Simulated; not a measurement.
**Simulated STM of Rh(100)-p(2x2)-Na surface alloy**

Wanted: filled- and empty-state images of Rh(100)-p(2x2)-Na surface alloy.

Calculated with an electronic-structure code; plane-wave DFT, PBE-D3(BJ), built-in PAW, in the first sound run; inputs show where later runs differ.

This is a report of a sequence of runs, with most program output left out.

## 1. Set-up

The cell holds 16 atoms: 15 Rh and 1 Na. Cell: a = 5.374 Å, b = 5.374 Å, c = 23.384 Å, α = 90.0°, β = 90.0°, γ = 90.0°. Vacuum lies along c.

## 2. Relaxation

The structure is relaxed first, because levels and dipoles at a surface follow the positions of the outer atoms.

Input file input.yaml:

```yaml
crystal:
  lattice:
    - [5.374011537, 0.0, 0.0]
    - [0.0, 5.374011537, 0.0]
    - [0.0, 0.0, 23.384]
  atoms:
    - { symbol: Rh, position: [0.25, 0.25, 0.3634964078] }
    - { symbol: Rh, position: [0.25, 0.75, 0.3634964078] }
    - { symbol: Rh, position: [0.75, 0.25, 0.3634964078] }
    - { symbol: Rh, position: [0.75, 0.75, 0.3634964078] }
    - { symbol: Rh, position: [0.0, 0.0, 0.444748546] }
    - { symbol: Rh, position: [0.0, 0.5, 0.444748546] }
    - { symbol: Rh, position: [0.5, 0.0, 0.444748546] }
    - { symbol: Rh, position: [0.5, 0.5, 0.444748546] }
    - { symbol: Rh, position: [0.25, 0.25, 0.5260006842] }
    - { symbol: Rh, position: [0.25, 0.75, 0.5260006842] }
    - { symbol: Rh, position: [0.75, 0.25, 0.5260006842] }
    - { symbol: Rh, position: [0.75, 0.75, 0.5260006842] }
    - { symbol: Rh, position: [0.0, 0.0, 0.6072528224] }
    - { symbol: Rh, position: [0.0, 0.5, 0.6072528224] }
    - { symbol: Rh, position: [0.5, 0.0, 0.6072528224] }
    - { symbol: Na, position: [0.5, 0.5, 0.6365035922] }
kpoints:
  mp_grid: { grid: [5, 5, 1] }
hamiltonian:
  xc: pbe
  dispersion: d3bj
scf:
  occupations: { method: fermi_dirac, width: 0.1 }
  convergence: { dr2_threshold: 1.0e-08 }
efield:
  axis: 3
  dipole_correction: true
  ramp_position: 0.97
  ramp_width: 0.06
relax:
  f_tol: 0.015
  max_steps: 90
  constraints: [{ sites: [0, 1, 2, 3, 4, 5, 6, 7] }]
output:
  write_potential: true
  write_density: true
  volumetric_format: npy
```

Run with:

```bash
$ dft run input.yaml --threads 4 --pin off --max-ram 6144MiB --backend cpu --events-out ev --progress --plain --runs-dir out
```

The job ended after 65 s (4 threads of AMD EPYC 7B13 (Zen 3), shared host; peak memory 2.3 GiB; 4.2 min of CPU time).

Step by step:

| step | energy less that of the first step (eV) | largest force component (eV/Å) |
| --- | --- | --- |
| 1 | 0.0000 | 0.9515 |
| 2 | -0.1599 | 0.3533 |
| 3 | -0.2067 | 0.0612 |
| 4 | -0.2072 | 0.0089 |

The run keeps the 8 symmetry operations that it works with, so distortions that break them were not tested.

The atoms that moved most (Å):

| atom | dx | dy | dz | length |
| --- | --- | --- | --- | --- |
| Na16 | 0.000 | 0.000 | 0.316 | 0.316 |
| Rh14 | 0.000 | 0.000 | -0.117 | 0.117 |
| Rh15 | 0.000 | 0.000 | -0.117 | 0.117 |
| Rh13 | 0.000 | 0.000 | -0.088 | 0.088 |
| Rh12 | -0.014 | -0.014 | 0.005 | 0.021 |
| Rh10 | 0.014 | -0.014 | 0.005 | 0.021 |
| Rh11 | -0.014 | 0.014 | 0.005 | 0.021 |
| Rh9 | 0.014 | 0.014 | 0.005 | 0.021 |

Numbers from this step:

| Property | Result |
| --- | --- |
| energy at zero smearing | -97528.7587 eV |
| work function, upper face | 3.652 eV |
| work function, lower face | 5.050 eV |
| dipole along the normal | 0.2232 e·Å |
| step between the vacuum levels | -1.399 eV |

The relaxation took 4 steps and lowered the energy by 0.21 eV; the largest force on the free atoms ends at 0.0089 eV/Å.

The work function of the upper face is 3.65 eV.

## 3. Images and spectra

This step: plane-wave DFT, PBE-D3(BJ), built-in PAW; Tersoff-Hamann images.

In the Tersoff-Hamann model the current follows the density of the states between the Fermi level and the bias, at the tip's place. That density is a faint tail, so the mesh is dense, empty bands are added and converged tightly, and narrow windows give the spectrum.

Input file input.yaml:

```yaml
crystal:
  lattice:
    - [5.374011537, 0.0, 0.0]
    - [0.0, 5.374011537, 0.0]
    - [0.0, 0.0, 23.384]
  atoms:
    - { symbol: Rh, position: [0.25, 0.25, 0.3634964078] }
    - { symbol: Rh, position: [0.25, 0.75, 0.3634964078] }
    - { symbol: Rh, position: [0.75, 0.25, 0.3634964078] }
    - { symbol: Rh, position: [0.75, 0.75, 0.3634964078] }
    - { symbol: Rh, position: [0.0, 0.0, 0.444748546] }
    - { symbol: Rh, position: [0.0, 0.5, 0.444748546] }
    - { symbol: Rh, position: [0.5, 0.0, 0.444748546] }
    - { symbol: Rh, position: [0.5, 0.5, 0.444748546] }
    - { symbol: Rh, position: [0.2526108972, 0.2526108972, 0.5262221238] }
    - { symbol: Rh, position: [0.2526108972, 0.7473891028, 0.5262221238] }
    - { symbol: Rh, position: [0.7473891028, 0.2526108972, 0.5262221238] }
    - { symbol: Rh, position: [0.7473891028, 0.7473891028, 0.5262221238] }
    - { symbol: Rh, position: [0.0, 0.0, 0.6034735426] }
    - { symbol: Rh, position: [0.0, 0.5, 0.6022538857] }
    - { symbol: Rh, position: [0.5, 0.0, 0.6022538857] }
    - { symbol: Na, position: [0.5, 0.5, 0.6500003117] }
kpoints:
  mp_grid: { grid: [12, 12, 1] }
hamiltonian:
  xc: pbe
  dispersion: d3bj
scf:
  occupations: { method: fermi_dirac, width: 0.05 }
  convergence: { dr2_threshold: 1.0e-09 }
  n_extra_bands: 31
efield:
  axis: 3
  dipole_correction: true
  ramp_position: 0.97
  ramp_width: 0.06
output:
  band_densities:
    - { e_range: [-0.3, 0] }
    - { e_range: [-1.0, 0] }
    - { e_range: [-2.0, 0] }
    - { e_range: [0, 0.3] }
    - { e_range: [0, 1.0] }
    - { e_range: [0, 2.0] }
    - { e_range: [-2.0, -1.8] }
    - { e_range: [-1.8, -1.6] }
    - { e_range: [-1.6, -1.4] }
    - { e_range: [-1.4, -1.2] }
    - { e_range: [-1.2, -1.0] }
    - { e_range: [-1.0, -0.8] }
    - { e_range: [-0.8, -0.6] }
    - { e_range: [-0.6, -0.4] }
    - { e_range: [-0.4, -0.2] }
    - { e_range: [-0.2, 0.0] }
    - { e_range: [0.0, 0.2] }
    - { e_range: [0.2, 0.4] }
    - { e_range: [0.4, 0.6] }
    - { e_range: [0.6, 0.8] }
    - { e_range: [0.8, 1.0] }
    - { e_range: [1.0, 1.2] }
    - { e_range: [1.2, 1.4] }
    - { e_range: [1.4, 1.6] }
    - { e_range: [1.6, 1.8] }
    - { e_range: [1.8, 2.0] }
  band_residual_tolerance: 0.0001
  dos: { projected: true, e_range: [-5, 4] }
  write_potential: true
  write_density: true
  volumetric_format: npy
```

Run time: 2 min. Hardware: 4 threads; peak memory 4.4 GiB.

This step gave:

```
energy at zero smearing        : -97528.6864 eV
work function, upper face      : 3.675 eV
work function, lower face      : 5.066 eV
dipole along the normal        : 0.2220 e·Å
decay constant at -0.3 V       : 1.029 Å⁻¹
decay constant at -1 V         : 1.071 Å⁻¹
decay constant at -2 V         : 1.086 Å⁻¹
decay constant at +0.3 V       : 1.003 Å⁻¹
decay constant at +1 V         : 0.9587 Å⁻¹
decay constant at +2 V         : 0.7988 Å⁻¹
step between the vacuum levels : -1.391 eV
```

Tip height over the top atom over a1 and a2. Constant current at the density 4.099e-06 e/Å^3, sample bias +0.3 V.

Ten even steps from '_' (3.87 Å) to '@' (4.10 Å):
```
______..::--==++++**++++==--::..____
____..::::====++******++====::::..__
....::::--==++**********++==--::::..
::::::--==++**##########**++==--::::
----====++**####%%%%%%####**++====--
======++**####%%%%@@%%%%####**++====
++++++**####%%@@@@@@@@@@%%####**++++
++++****##%%%%@@@@@@@@@@%%%%##****++
++******##%%@@@@@@@@@@@@@@%%##******
++++****##%%%%@@@@@@@@@@%%%%##****++
++++++**####%%@@@@@@@@@@%%####**++++
======++**####%%%%@@%%%%####**++====
----====++**####%%%%%%####**++====--
::::::--==++**##########**++==--::::
....::::--==++**********++==--::::..
____..::::====++******++====::::..__
______..::--==++++**++++==--::..____
______..::--==++++++++++==--::..____
```
Columns: a1 from 0 to 0.944; rows upwards: a2 from 0 to 0.944.

Tip height over the top atom over a1 and a2. Constant current at the density 3.340e-04 e/Å^3, sample bias +1 V.

Values in Å, 12 rows by 16 columns, each cell a mean:
```
2.39 2.39 2.40 2.41 2.44 2.48 2.51 2.54 2.55 2.53 2.51 2.47 2.44 2.41 2.40 2.39
2.40 2.40 2.41 2.42 2.45 2.48 2.52 2.54 2.55 2.54 2.51 2.48 2.45 2.42 2.40 2.40
2.43 2.43 2.44 2.45 2.47 2.50 2.53 2.55 2.56 2.55 2.53 2.50 2.47 2.45 2.44 2.43
2.47 2.48 2.48 2.49 2.51 2.53 2.55 2.56 2.57 2.56 2.54 2.52 2.50 2.49 2.48 2.47
2.52 2.52 2.53 2.53 2.54 2.55 2.56 2.57 2.58 2.57 2.56 2.55 2.54 2.53 2.53 2.52
2.54 2.54 2.55 2.55 2.56 2.56 2.57 2.58 2.58 2.58 2.57 2.56 2.56 2.55 2.55 2.54
2.53 2.53 2.54 2.54 2.55 2.56 2.57 2.58 2.58 2.57 2.57 2.56 2.55 2.54 2.53 2.53
2.50 2.50 2.50 2.51 2.52 2.54 2.55 2.57 2.57 2.56 2.55 2.54 2.52 2.51 2.50 2.50
2.44 2.44 2.45 2.46 2.48 2.51 2.53 2.55 2.56 2.55 2.53 2.50 2.48 2.46 2.45 2.44
2.41 2.41 2.42 2.43 2.46 2.49 2.52 2.54 2.55 2.54 2.52 2.49 2.45 2.43 2.41 2.41
2.39 2.39 2.40 2.41 2.44 2.48 2.51 2.54 2.55 2.54 2.51 2.47 2.44 2.41 2.40 2.39
2.39 2.39 2.40 2.41 2.44 2.47 2.51 2.54 2.55 2.53 2.51 2.47 2.43 2.41 2.39 2.39
```
Columns: a1 from 0 to 0.944; rows upwards: a2 from 0 to 0.944.

Tip height over the top atom over a1 and a2. Constant current at the density 5.375e-06 e/Å^3, sample bias -0.3 V.

Ten even steps from '_' (3.996 Å) to '@' (4.013 Å):
```
@@%%%%**==::..__________..::==**%%%%
%%%%##++==::..__________..::==++##%%
****++==--::..__________..::--==++**
======--::....__________....::--====
::::::::......__________......::::::
............______________..........
________________......______________
______________..........____________
______________..........____________
______________..........____________
________________......______________
............______________..........
::::::::......__________......::::::
======--::....__________....::--====
****++==--::..__________..::--==++**
%%%%##++==::..__________..::==++##%%
@@%%%%**==::..__________..::==**%%%%
@@@@%%**==::..__________..::==**%%@@
```
Columns: a1 from 0 to 0.944; rows upwards: a2 from 0 to 0.944.

Tip height over the top atom over a1 and a2. Constant current at the density 2.041e-05 e/Å^3, sample bias -2 V.

Ten even steps from '_' (3.977 Å) to '@' (4.010 Å):
```
____..::--++**##%%@@%%##**++--::..__
__..::--==++**%%%%@@%%%%**++==--::..
::::----==**##%%@@@@@@%%##**==----::
----====++**##%%@@@@@@%%##**++====--
++++++****##%%@@@@@@@@@@%%##****++++
******####%%%%@@@@@@@@@@%%%%####****
####%%%%%%@@@@@@@@@@@@@@@@@@%%%%%%##
%%%%%%@@@@@@@@@@@@@@@@@@@@@@@@@@%%%%
%%@@@@@@@@@@@@@@@@@@@@@@@@@@@@@@@@@@
%%%%%%@@@@@@@@@@@@@@@@@@@@@@@@@@%%%%
####%%%%%%@@@@@@@@@@@@@@@@@@%%%%%%##
******####%%%%@@@@@@@@@@%%%%####****
++++++****##%%@@@@@@@@@@%%##****++++
----====++**##%%@@@@@@%%##**++====--
::::----==**##%%@@@@@@%%##**==----::
__..::--==++**%%%%@@%%%%**++==--::..
____..::--++**##%%@@%%##**++--::..__
______::--++**##%%%%%%##**++--::____
```
Columns: a1 from 0 to 0.944; rows upwards: a2 from 0 to 0.944.

Density over a1 and a2. Constant height 4 Å over the top atom, sample bias +1 V.

Values in units of 1e-5 e/Å³, 12 rows by 16 columns, each cell a mean:
```
1.8 1.8 1.8 1.8 1.9 2.0 2.0 2.1 2.1 2.1 2.0 2.0 1.9 1.8 1.8 1.8
1.8 1.8 1.8 1.9 1.9 2.0 2.1 2.1 2.1 2.1 2.0 2.0 1.9 1.9 1.8 1.8
1.9 1.9 1.9 2.0 2.0 2.1 2.1 2.1 2.2 2.1 2.1 2.1 2.0 2.0 1.9 1.9
2.0 2.0 2.0 2.0 2.1 2.1 2.2 2.2 2.2 2.2 2.2 2.1 2.1 2.0 2.0 2.0
2.0 2.0 2.1 2.1 2.1 2.2 2.2 2.2 2.2 2.2 2.2 2.2 2.1 2.1 2.1 2.0
2.1 2.1 2.1 2.1 2.2 2.2 2.2 2.3 2.3 2.3 2.2 2.2 2.2 2.1 2.1 2.1
2.0 2.1 2.1 2.1 2.1 2.2 2.2 2.2 2.3 2.2 2.2 2.2 2.1 2.1 2.1 2.1
2.0 2.0 2.0 2.1 2.1 2.1 2.2 2.2 2.2 2.2 2.2 2.1 2.1 2.1 2.0 2.0
1.9 1.9 1.9 2.0 2.0 2.1 2.1 2.2 2.2 2.2 2.1 2.1 2.0 2.0 1.9 1.9
1.8 1.8 1.9 1.9 2.0 2.0 2.1 2.1 2.1 2.1 2.1 2.0 2.0 1.9 1.9 1.8
1.8 1.8 1.8 1.9 1.9 2.0 2.0 2.1 2.1 2.1 2.0 2.0 1.9 1.8 1.8 1.8
1.7 1.8 1.8 1.8 1.9 2.0 2.0 2.1 2.1 2.1 2.0 2.0 1.9 1.8 1.8 1.8
```
Columns: a1 from 0 to 0.944; rows upwards: a2 from 0 to 0.944.

The local density of states 4 A over the top atom by energy, zero at the Fermi level; values in e/(Å³ eV):

| energy (eV) | mean over the cell | over Na (atom 16) | over Rh (atom 13) |
| --- | --- | --- | --- |
| -1.90 | 2.7e-6 | 3.3e-6 | 2.2e-6 |
| -1.70 | 1.5e-6 | 1.8e-6 | 1.5e-6 |
| -1.50 | 1.7e-6 | 2.4e-6 | 1.2e-6 |
| -1.30 | 2.1e-6 | 2.4e-6 | 1.5e-6 |
| -1.10 | 5.6e-6 | 6.2e-6 | 5.3e-6 |
| -0.90 | 1.4e-5 | 1.7e-5 | 1.1e-5 |
| -0.70 | 1.9e-5 | 2.0e-5 | 1.5e-5 |
| -0.50 | 1.5e-5 | 1.2e-5 | 1.7e-5 |
| -0.30 | 2.0e-5 | 1.8e-5 | 2.2e-5 |
| -0.10 | 2.1e-5 | 2.2e-5 | 2.1e-5 |
| 0.10 | 1.4e-5 | 1.8e-5 | 1.1e-5 |
| 0.30 | 1.7e-5 | 1.8e-5 | 1.5e-5 |
| 0.50 | 3.0e-5 | 2.9e-5 | 2.6e-5 |
| 0.70 | 1.5e-5 | 1.9e-5 | 1.2e-5 |
| 0.90 | 2.6e-5 | 3.0e-5 | 2.3e-5 |
| 1.10 | 8.7e-5 | 1.1e-4 | 6.8e-5 |
| 1.30 | 8.1e-5 | 9.9e-5 | 6.5e-5 |
| 1.50 | 8.1e-5 | 9.4e-5 | 6.8e-5 |
| 1.70 | 1.4e-4 | 1.7e-4 | 1.1e-4 |
| 1.90 | 1.2e-4 | 1.3e-4 | 9.6e-5 |

States from 0 to 1 eV. The planar mean of the window's density by height over the top atom:

| height over the top atom (Å) | planar mean of the window's density (e/Å³) |
| --- | --- |
| 1.50 | 0.00194 |
| 1.75 | 0.00126 |
| 2.00 | 8.2e-4 |
| 2.25 | 5.2e-4 |
| 2.50 | 3.3e-4 |
| 2.75 | 2.1e-4 |
| 3.00 | 1.3e-4 |
| 3.25 | 8.4e-5 |
| 3.50 | 5.3e-5 |
| 3.75 | 3.3e-5 |
| 4.00 | 2.0e-5 |
| 4.25 | 1.3e-5 |
| 4.50 | 7.7e-6 |
| 4.75 | 4.7e-6 |
| 5.00 | 2.9e-6 |
| 5.25 | 1.8e-6 |
| 5.50 | 1.1e-6 |
| 5.75 | 6.7e-7 |
| 6.00 | 4.1e-7 |
| 6.25 | 2.5e-7 |
| 6.50 | 1.6e-7 |
| 6.75 | 9.6e-8 |

Projected DOS per atom over height of the atomic layer and energy from the Fermi level. Layers: Rh4 Rh4 Rh4 Rh3 Na from below.

Ten even steps from '_' (0.01 states/eV) to '@' (2.67 states/eV), each cell a mean:
```
________..
________..
________..
________..
__________
..____..__
..________
--::--::__
**####**__
##++++**__
%%++++##__
%%==++@@__
##====%%__
%%====%%__
##--::**__
####**%%__
****##**__
====++==__
++==++++__
++++**++__
==**++--__
--##**--__
```
Columns: height of the atomic layer (Å) from 8.5 to 15.2 (not evenly spaced); rows upwards: energy from the Fermi level (eV) from -4.97 to 3.92.

Band density in the ca plane at fractional y = 0.500, with atoms of Rh and Na within 0.2 Å of it.

Values in Å⁻³, 8 rows by 16 columns, each cell a mean:
```
0.00 0.01 0.01 0.11 0.08 0.00 0.02 0.16 0.06 0.00 0.00 0.00 0.00 0.00 0.00 0.00
0.00 0.01 0.01 0.01 0.01 0.00 0.00 0.02 0.02 0.00 0.00 0.00 0.00 0.00 0.00 0.00
0.00 0.01 0.01 0.03 0.02 0.00 0.00 0.00 0.00 0.00 0.00 0.00 0.00 0.00 0.00 0.00
0.00 0.01 0.01 0.13 0.09 0.00 0.00 0.00 0.00 0.00 0.00 0.00 0.00 0.00 0.00 0.00
0.00 0.01 0.01 0.10 0.07 0.00 0.00 0.00 0.00 0.00 0.00 0.00 0.00 0.00 0.00 0.00
0.00 0.01 0.01 0.01 0.01 0.00 0.00 0.01 0.01 0.00 0.00 0.00 0.00 0.00 0.00 0.00
0.00 0.01 0.01 0.03 0.02 0.00 0.01 0.05 0.02 0.00 0.00 0.00 0.00 0.00 0.00 0.00
0.00 0.00 0.01 0.16 0.12 0.00 0.03 0.23 0.07 0.00 0.00 0.00 0.00 0.00 0.00 0.00
```
Columns run along c (16.0 Å, from fractional 0.28 to 0.97 of the cell), rows up along a (5.4 Å). Atoms in or near the plane, at fractional coordinates: Rh at (0.44, 0.00), Rh at (0.44, 0.50), Rh at (0.60, 0.00), Na at (0.65, 0.50).

Band density in the ca plane at fractional y = 0.500, with atoms of Rh and Na within 0.2 Å of it.

Ten steps, logarithmic in the rise over the least value, from '0' (0.0 Å⁻³) to '9' (1.5 Å⁻³), each cell a mean:
```
01111112578764200368988642100000000000000000
01122211356642111136875432100000000000000000
01223221123321121113554321100000000000000000
01223221122211112111222211000000000000000000
01222221235421112111111100000000000000000000
01122112467653111100000000000000000000000000
00111113688874100000000110000000000000000000
01111112578764101100000110000000000000000000
01122211346542111110000000000000000000000000
01223221123311112111121111000000000000000000
01223221122211122112343211000000000000000000
01222221245432111124664321100000000000000000
01122112467753110257886532100000000000000000
01111113678874200379999742100000000000000000
```
Columns run along c (16.0 Å, from fractional 0.28 to 0.97 of the cell), rows up along a (5.4 Å). Atoms in or near the plane, at fractional coordinates: Rh at (0.44, 0.00), Rh at (0.44, 0.50), Rh at (0.60, 0.00), Na at (0.65, 0.50).

(Continued in part 2 of 2.)

[Logs are printed without paths, hosts, clocks, repeated set-up lines and the standing remarks that a program may print on its own settings, such as how far it seeks lower states.]

[Hosts, paths, dates, database ids (printed as entryN), source tags and the programs' standing remarks are cut or masked in the printed files.]
